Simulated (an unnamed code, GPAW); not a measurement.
# Cutoff, mesh and smearing for 1T-SbSeBr monolayer

How do cutoff, mesh, smearing and the dipole layer change the work function of 1T-SbSeBr monolayer? Where a layer proves gapped, the work function hangs on where the smearing puts the Fermi level, and the band edges take its place.

Program: GPAW 26.7.0 and the unnamed code. Level of theory: unnamed-code plane waves; layer without images along its normal, relaxation of atoms and in-plane cell, in the first sound run; inputs show where later runs differ. Results are calculated unless marked as measured.

Most raw output is cut from this account.

### Step 1. Starting point

The cell holds 3 atoms: 1 Br, 1 Sb and 1 Se. Cell: a = 4.120 Å, b = 4.120 Å, c = 18.907 Å, α = 90.0°, β = 90.0°, γ = 120.0°. Vacuum lies along c.

### Step 2. Relaxation

Forces are removed first; all later runs use this geometry.

input.yaml reads:

```yaml
crystal:
  lattice:
    - [4.12, 0.0, 0.0]
    - [-2.06, 3.5680246636, 0.0]
    - [0.0, 0.0, 18.9069006322]
  atoms:
    - { symbol: Br, position: [0.6666666667, 0.3333333333, 0.4231259346] }
    - { symbol: Sb, position: [0.0, 0.0, 0.5031686335] }
    - { symbol: Se, position: [0.3333333333, 0.6666666667, 0.5768740654] }
  periodic: [true, true, false]
kpoints:
  mp_grid: { grid: [9, 9, 1] }
hamiltonian:
  xc: pbe
scf:
  occupations: { method: fermi_dirac, width: 0.05 }
relax:
  f_tol: 0.01
  max_steps: 90
  cell: {}
```

The run is started by

```console
$ dft run input.yaml --threads 4 --pin off --max-ram 8192MiB --backend cpu --events-out ev --progress --plain --runs-dir out
```

The job ended after 18 s (4 threads of AMD EPYC 9R14 (Zen 4), shared host; peak memory 0.87 GiB; 45 s of CPU time).

The steps of the relaxation:

| step | energy less that of the first step (eV) | largest force component (eV/Å) | volume (Å³) |
| --- | --- | --- | --- |
| 1 | 0.0000 | 1.7668 | 435.33 |
| 2 | -0.3315 | 0.4197 | 439.23 |
| 3 | -0.3481 | 0.2143 | 437.01 |
| 4 | -0.3601 | 0.0428 | 432.70 |
| 5 | -0.3621 | 0.0247 | 428.61 |
| 6 | -0.3625 | 0.0032 | 426.71 |
| 7* | -0.3623 | 0.0033 | 426.71 |

Relaxation steps marked * repeat the geometry before them on a plane-wave basis chosen anew for their cell, so energy and pressure can jump there.

The run keeps the 6 symmetry operations that it works with, so distortions that break them were not tested.

| cell as run | before | after | change |
| --- | --- | --- | --- |
| a (Å) | 4.120 | 4.079 | -1.0 % |
| b (Å) | 4.120 | 4.079 | -1.0 % |

The atoms that moved most (Å, along periodic axes as changes of fractional coordinates times the final cell, across vacuum about the mean position):

| atom | dx | dy | dz | length |
| --- | --- | --- | --- | --- |
| Br1 | 0.000 | 0.000 | -0.294 | 0.294 |
| Se3 | 0.000 | 0.000 | 0.216 | 0.216 |
| Sb2 | 0.000 | 0.000 | 0.078 | 0.078 |

Final coordinates:

```
Br Sb Se
1.0
     4.07902    0.00000    0.00000
    -2.03951    3.53254    0.00000
     0.00000    0.00000   29.61380
Br Sb Se
1 1 1
Cartesian
  2.0395 1.1775 7.7055
  0.0000 0.0000 9.5918
  0.0000 2.3550 11.1229
```

This step gave:

| Property | Result |
| --- | --- |
| free energy | -14738.0444 eV |
| gap by band count | 1.196 eV |
| symmetry operations | 6 |

The relaxation lowered the energy of the cell by 0.362 eV.

### Step 3. The slab's potential

With the geometry fixed, the planar mean of the potential gives the vacuum level on each side.

This step: GPAW, PAW setups; slab in vacuum (GPAW 26.7.0).

The cell differs from the one that the last finished run ended in (c 29.614 → 19.417 Å).

run.py reads:

```python
import json
import numpy as np
from ase import Atoms
from gpaw import GPAW, PW

slab = Atoms(
    ['Br', 'Sb', 'Se'],
    positions=[
        [2.03951, 1.17751, 8.00000],
        [0.00000, 0.00000, 9.88633],
        [0.00000, 2.35502, 11.41742]],
    cell=[[4.07902, 0.0, -0.0], [-2.03951, 3.53254, 0.0], [-0.0, 0.0, 19.4174]],
    pbc=[True, True, False])

slab.calc = GPAW(mode=PW(400), xc='PBE', kpts={'size': (9, 9, 1), 'gamma': True},
                 occupations={'name': 'fermi-dirac', 'width': 0.05}, nbands='140%',
                 convergence={'density': 1e-05}, maxiter=200,
                 poissonsolver={'dipolelayer': 'xy'},
                 symmetry={'tolerance': 1e-3}, txt='slab.txt')
result = {}
energy = slab.get_potential_energy()
fermi = slab.calc.get_fermi_level()
v = slab.calc.get_electrostatic_potential().mean((0, 1)) - fermi
n = slab.calc.get_pseudo_density().mean((0, 1))
L = slab.cell[2, 2]
z = np.arange(len(v)) * L / len(v)
low, high = slab.positions[:, 2].min(), slab.positions[:, 2].max()
below, above = np.interp([low - 5.8, high + 5.8], z, v)
slopes = [np.interp(x, z, np.gradient(v, z)) for x in (low - 5.8, high + 5.8)]
eps = np.array([[slab.calc.get_eigenvalues(k, s) for k in range(len(slab.calc.get_ibz_k_points()))]
                for s in range(slab.calc.get_number_of_spins())]) - fermi
top, bottom = eps[eps < 0].max(), eps[eps > 0].min()
dipole = slab.get_dipole_moment()[2]
print(f'energy {energy:.4f} eV, Fermi level {fermi:.4f} eV, dipole {dipole:.5f} e A')
print(f'potential 5.8 A off the faces, from the Fermi level: lower {below:.4f} eV, upper {above:.4f} eV')
print(f'slope of the potential there: lower {slopes[0]:.5f}, upper {slopes[1]:.5f} eV/A')
print(f'nearest levels on the mesh: {top:.4f} and {bottom:.4f} eV')
print('magnetic moment', round(slab.get_magnetic_moment(), 3))
result.update(energy=energy, fermi=fermi, dipole=dipole, below=below, above=above, slopes=slopes, edges=[top, bottom],
              z=z.tolist(), v=v.tolist(), n=n.tolist(), positions=slab.positions.tolist(),
              forces=slab.get_forces(apply_constraint=False).tolist(), moments=slab.get_magnetic_moments().tolist())
json.dump(result, open('result.json', 'w'))
```

The run is started by

```console
$ OMP_NUM_THREADS=1 OPENBLAS_NUM_THREADS=1 python run.py
```

This step gave:

| Quantity | Value |
| --- | --- |
| dipole along the normal | 0.03829 e·Å |
| levels nearest the Fermi level on the mesh | -0.6429, 0.5434 eV from the Fermi level |
| upper work function | 5.120 eV |
| lower work function | 5.601 eV |
| upper ionisation energy | 5.763 eV |

The electrostatic potential energy of an electron (without an applied field's), less the Fermi level, planar mean by z:

| z (Å) | electrostatic potential energy of an electron (without an applied field's), less the Fermi level, planar mean (eV) |
| --- | --- |
| 0.0 | 5.36 |
| 0.5 | 5.60 |
| 1.0 | 5.60 |
| 1.5 | 5.60 |
| 2.0 | 5.60 |
| 2.5 | 5.60 |
| 3.0 | 5.60 |
| 3.5 | 5.60 |
| 4.0 | 5.60 |
| 4.5 | 5.60 |
| 5.0 | 5.60 |
| 5.5 | 5.59 |
| 6.0 | 5.53 |
| 6.5 | 5.27 |
| 7.0 | 3.99 |
| 7.5 | -1.60 |
| 8.0 | -9.41 |
| 8.5 | -3.15 |
| 9.0 | -1.17 |
| 9.5 | -8.79 |
| 10.0 | -13.8 |
| 10.5 | -5.94 |
| 11.0 | -6.83 |
| 11.5 | -11.7 |
| 12.0 | -1.12 |
| 12.5 | 3.63 |
| 13.0 | 4.78 |
| 13.5 | 5.04 |
| 14.0 | 5.10 |
| 14.5 | 5.12 |
| 15.0 | 5.12 |
| 15.5 | 5.12 |
| 16.0 | 5.12 |
| 16.5 | 5.12 |
| 17.0 | 5.12 |
| 17.5 | 5.12 |
| 18.0 | 5.12 |
| 18.5 | 5.12 |
| 19.0 | 5.13 |

The pseudo valence density, planar mean by z:

| z (Å) | pseudo valence density, planar mean (e/Å³) |
| --- | --- |
| 0.00 | 0 |
| 0.65 | 1.1e-6 |
| 1.29 | 0 |
| 1.94 | 1.2e-6 |
| 2.59 | 0 |
| 3.24 | 1.9e-6 |
| 3.88 | 3.5e-6 |
| 4.53 | 3.6e-5 |
| 5.39 | 5.3e-4 |
| 6.04 | 0.00418 |
| 6.69 | 0.0336 |
| 7.34 | 0.202 |
| 7.98 | 0.267 |
| 8.63 | 0.272 |
| 9.28 | 0.291 |
| 9.92 | 1.10 |
| 10.57 | 0.336 |
| 11.22 | 0.245 |
| 11.87 | 0.256 |
| 12.51 | 0.0674 |
| 13.16 | 0.0101 |
| 13.81 | 0.00148 |
| 14.67 | 1.2e-4 |
| 15.32 | 1.9e-5 |
| 15.97 | 2.4e-6 |
| 16.61 | 1.3e-6 |
| 17.26 | 0 |
| 17.91 | 0 |
| 18.55 | 0 |
| 19.20 | 0 |

The layer is gapped, so the Fermi level lies somewhere inside the gap, set by smearing and numerics, and these work functions are no property of the material; the band edges below the vacuum level are. The potential is flat to 3.7e-5 eV/Å where it is read, so the vacuum is wide enough. The geometry is the other program's minimum; here the largest force on a free atom is 0.011 eV/Å.

### Step 4. Cutoff 200

The cutoff limits how sharply the smooth valence waves can vary, which tells mostly near the atoms.

run.py: that of step 3 with these lines changed.

```diff
@@ -14,3 +14,3 @@
 
-slab.calc = GPAW(mode=PW(400), xc='PBE', kpts={'size': (9, 9, 1), 'gamma': True},
+slab.calc = GPAW(mode=PW(200), xc='PBE', kpts={'size': (9, 9, 1), 'gamma': True},
                  occupations={'name': 'fermi-dirac', 'width': 0.05}, nbands='140%',
```

The run finished. A setting was moved off its sound value on purpose, so it serves as a test and not as the result.

The fault put into the input: a cutoff under that of the base run: the energy of the cell lies 1.0 eV from the base value, and the gap on the mesh is 1.18 eV against 1.19 (ecut = 200).

The two runs compared:

| quantity | this run | sound run | difference |
| --- | --- | --- | --- |
| dipole along the normal (e·Å) | 0.038165 | 0.038285 | -1.2e-4 |
| upper work function (eV) | 5.1215 | 5.1200 | 0.00144 |
| lower work function (eV) | 5.5954 | 5.6006 | -0.00514 |
| upper ionisation energy (eV) | 5.7621 | 5.7629 | -8.4e-4 |

### Step 5. Cutoff 300

run.py: that of step 4 with these lines changed.

```diff
@@ -14,3 +14,3 @@
 
-slab.calc = GPAW(mode=PW(200), xc='PBE', kpts={'size': (9, 9, 1), 'gamma': True},
+slab.calc = GPAW(mode=PW(300), xc='PBE', kpts={'size': (9, 9, 1), 'gamma': True},
                  occupations={'name': 'fermi-dirac', 'width': 0.05}, nbands='140%',
```

The run finished. A setting was moved off its sound value on purpose, so it serves as a test and not as the result.

The fault put into the input: a cutoff under that of the base run: the energy of the cell lies 0.51 eV from the base value, and the gap on the mesh is 1.18 eV against 1.19 (ecut = 300).

Side by side:

| quantity | this run | sound run | difference |
| --- | --- | --- | --- |
| dipole along the normal (e·Å) | 0.038306 | 0.038285 | 2.1e-5 |
| upper work function (eV) | 5.1197 | 5.1200 | -2.7e-4 |
| lower work function (eV) | 5.6016 | 5.6006 | 0.00107 |
| upper ionisation energy (eV) | 5.7618 | 5.7629 | -0.00111 |

### Step 6. Cutoff 700: ecut = 700

run.py: that of step 5 with these lines changed.

```diff
@@ -14,3 +14,3 @@
 
-slab.calc = GPAW(mode=PW(300), xc='PBE', kpts={'size': (9, 9, 1), 'gamma': True},
+slab.calc = GPAW(mode=PW(700), xc='PBE', kpts={'size': (9, 9, 1), 'gamma': True},
                  occupations={'name': 'fermi-dirac', 'width': 0.05}, nbands='140%',
```

Numbers from this step:

* dipole along the normal: 0.03842 e·Å
* levels nearest the Fermi level on the mesh: -0.6421, 0.5426 eV from the Fermi level
* upper work function: 5.119 eV
* upper ionisation energy: 5.761 eV

Electrostatic potential energy of an electron (without an applied field's), less the Fermi level, planar mean against z:

| z (Å) | electrostatic potential energy of an electron (without an applied field's), less the Fermi level, planar mean (eV) |
| --- | --- |
| 0 | 5.36 |
| 1 | 5.60 |
| 2 | 5.60 |
| 3 | 5.60 |
| 4 | 5.60 |
| 5 | 5.60 |
| 6 | 5.53 |
| 7 | 3.99 |
| 8 | -9.45 |
| 9 | -1.13 |
| 10 | -13.8 |
| 11 | -6.83 |
| 12 | -1.11 |
| 13 | 4.78 |
| 14 | 5.10 |
| 15 | 5.12 |
| 16 | 5.12 |
| 17 | 5.12 |
| 18 | 5.12 |
| 19 | 5.13 |

Table of pseudo valence density, planar mean by z:

z (Å), pseudo valence density, planar mean (e/Å³) and a bar:
```
      4.5       0.00 
      5.0       0.00 
      5.5       0.00 
      6.0       0.00 
      6.5       0.02 #
      7.0       0.09 ###
      7.5       0.25 #######
      8.0       0.27 ########
      8.5       0.29 #########
      9.0       0.23 #######
      9.5       0.54 ################
     10.0       1.01 ##############################
     10.5       0.36 ###########
     11.0       0.33 ##########
     11.5       0.17 #####
     12.0       0.22 #######
     12.5       0.07 ##
     13.0       0.02 
     13.5       0.00 
     14.0       0.00 
     14.5       0.00 
     15.0       0.00
```

The highest filled level lies 0.642 eV under the Fermi level, so the ionisation energy from the upper face is 5.119 + 0.642 = 5.761 eV, against 5.763 eV in the base run.

### Step 7. K mesh 3×3

The mesh in the plane samples the bands: a metal's Fermi level needs it dense, and band edges must lie on it.

run.py: that of step 6 with these lines changed.

```diff
@@ -14,3 +14,3 @@
 
-slab.calc = GPAW(mode=PW(700), xc='PBE', kpts={'size': (9, 9, 1), 'gamma': True},
+slab.calc = GPAW(mode=PW(400), xc='PBE', kpts={'size': (3, 3, 1), 'gamma': True},
                  occupations={'name': 'fermi-dirac', 'width': 0.05}, nbands='140%',
```

The run finished with changed settings (kpts = [3, 3]); it serves as a test.

Side by side:

| quantity | this run | sound run | difference |
| --- | --- | --- | --- |
| dipole along the normal (e·Å) | 0.030759 | 0.038285 | -0.00753 |
| upper work function (eV) | 5.3691 | 5.1200 | 0.249 |
| lower work function (eV) | 5.7552 | 5.6006 | 0.155 |
| upper ionisation energy (eV) | 6.1760 | 5.7629 | 0.413 |

One result that differs is the dipole along the normal, 0.0308 e·Å against 0.0383 e·Å.

### Step 8. K mesh 5×5

run.py: that of step 7 with these lines changed.

```diff
@@ -14,3 +14,3 @@
 
-slab.calc = GPAW(mode=PW(400), xc='PBE', kpts={'size': (3, 3, 1), 'gamma': True},
+slab.calc = GPAW(mode=PW(400), xc='PBE', kpts={'size': (5, 5, 1), 'gamma': True},
                  occupations={'name': 'fermi-dirac', 'width': 0.05}, nbands='140%',
```

The run finished with changed settings (kpts = [5, 5]); it serves as a test.

The two runs compared:

| quantity | this run | sound run | difference |
| --- | --- | --- | --- |
| dipole along the normal (e·Å) | 0.037894 | 0.038285 | -3.9e-4 |
| upper work function (eV) | 5.1577 | 5.1200 | 0.0377 |
| lower work function (eV) | 5.6333 | 5.6006 | 0.0328 |
| upper ionisation energy (eV) | 5.8404 | 5.7629 | 0.0775 |

The two runs differ clearly in the upper ionisation energy: 5.84 eV against 5.76 eV.

### Step 9. K mesh 14×14: kpts = [14, 14]

run.py: that of step 8 with these lines changed.

```diff
@@ -14,3 +14,3 @@
 
-slab.calc = GPAW(mode=PW(400), xc='PBE', kpts={'size': (5, 5, 1), 'gamma': True},
+slab.calc = GPAW(mode=PW(400), xc='PBE', kpts={'size': (14, 14, 1), 'gamma': True},
                  occupations={'name': 'fermi-dirac', 'width': 0.05}, nbands='140%',
```

This step gave:

* dipole along the normal: 0.03830 e·Å
* levels nearest the Fermi level on the mesh: -0.6790, 0.5249 eV from the Fermi level
* upper work function: 5.101 eV
* lower work function: 5.582 eV
* upper ionisation energy: 5.780 eV

The highest filled level lies 0.679 eV under the Fermi level, so the ionisation energy from the upper face is 5.101 + 0.679 = 5.780 eV, against 5.763 eV in the base run.

### Step 10. Scheme Fermi-Dirac, smearing 0.01

Smearing changes the occupations near the Fermi level, and with them the level itself. Smearing helps the SCF of a metal converge, but it blurs occupations at band edges near the Fermi level.

run.py: that of step 9 with these lines changed.

```diff
@@ -14,4 +14,4 @@
 
-slab.calc = GPAW(mode=PW(400), xc='PBE', kpts={'size': (14, 14, 1), 'gamma': True},
-                 occupations={'name': 'fermi-dirac', 'width': 0.05}, nbands='140%',
+slab.calc = GPAW(mode=PW(400), xc='PBE', kpts={'size': (9, 9, 1), 'gamma': True},
+                 occupations={'name': 'fermi-dirac', 'width': 0.01}, nbands='140%',
                  convergence={'density': 1e-05}, maxiter=200,
```

This step gave:

```yaml
dipole_along_the_normal: 0.03829 e·Å
levels_nearest_the_fermi_level_on_the_mesh: -0.9754, 0.2110 eV from the Fermi level
upper_work_function: 4.788 eV
lower_work_function: 5.268 eV
upper_ionisation_energy: 5.763 eV
```

Table of electrostatic potential energy of an electron (without an applied field's), less the Fermi level, planar mean by z:

| z (Å) | electrostatic potential energy of an electron (without an applied field's), less the Fermi level, planar mean (eV) |
| --- | --- |
| 0.0 | 5.03 |
| 0.5 | 5.27 |
| 1.0 | 5.27 |
| 1.5 | 5.27 |
| 2.0 | 5.27 |
| 2.5 | 5.27 |
| 3.0 | 5.27 |
| 3.5 | 5.27 |
| 4.0 | 5.27 |
| 4.5 | 5.27 |
| 5.0 | 5.27 |
| 5.5 | 5.25 |
| 6.0 | 5.20 |
| 6.5 | 4.94 |
| 7.0 | 3.66 |
| 7.5 | -1.93 |
| 8.0 | -9.74 |
| 8.5 | -3.48 |
| 9.0 | -1.50 |
| 9.5 | -9.12 |
| 10.0 | -14.1 |
| 10.5 | -6.27 |
| 11.0 | -7.17 |
| 11.5 | -12.1 |
| 12.0 | -1.45 |
| 12.5 | 3.30 |
| 13.0 | 4.45 |
| 13.5 | 4.71 |
| 14.0 | 4.77 |
| 14.5 | 4.78 |
| 15.0 | 4.79 |
| 15.5 | 4.79 |
| 16.0 | 4.79 |
| 16.5 | 4.79 |
| 17.0 | 4.79 |
| 17.5 | 4.79 |
| 18.0 | 4.79 |
| 18.5 | 4.79 |
| 19.0 | 4.79 |

The highest filled level lies 0.975 eV under the Fermi level, so the ionisation energy from the upper face is 4.788 + 0.975 = 5.763 eV, against 5.763 eV in the base run.

[end of part 1 of 2]

[Logs are printed without paths, hosts, clocks, repeated set-up lines and the standing remarks that a program may print on its own settings, such as how far it seeks lower states.]

[Hosts, paths, dates, database ids (printed as entryN), source tags and the programs' standing remarks are cut or masked in the printed files.]
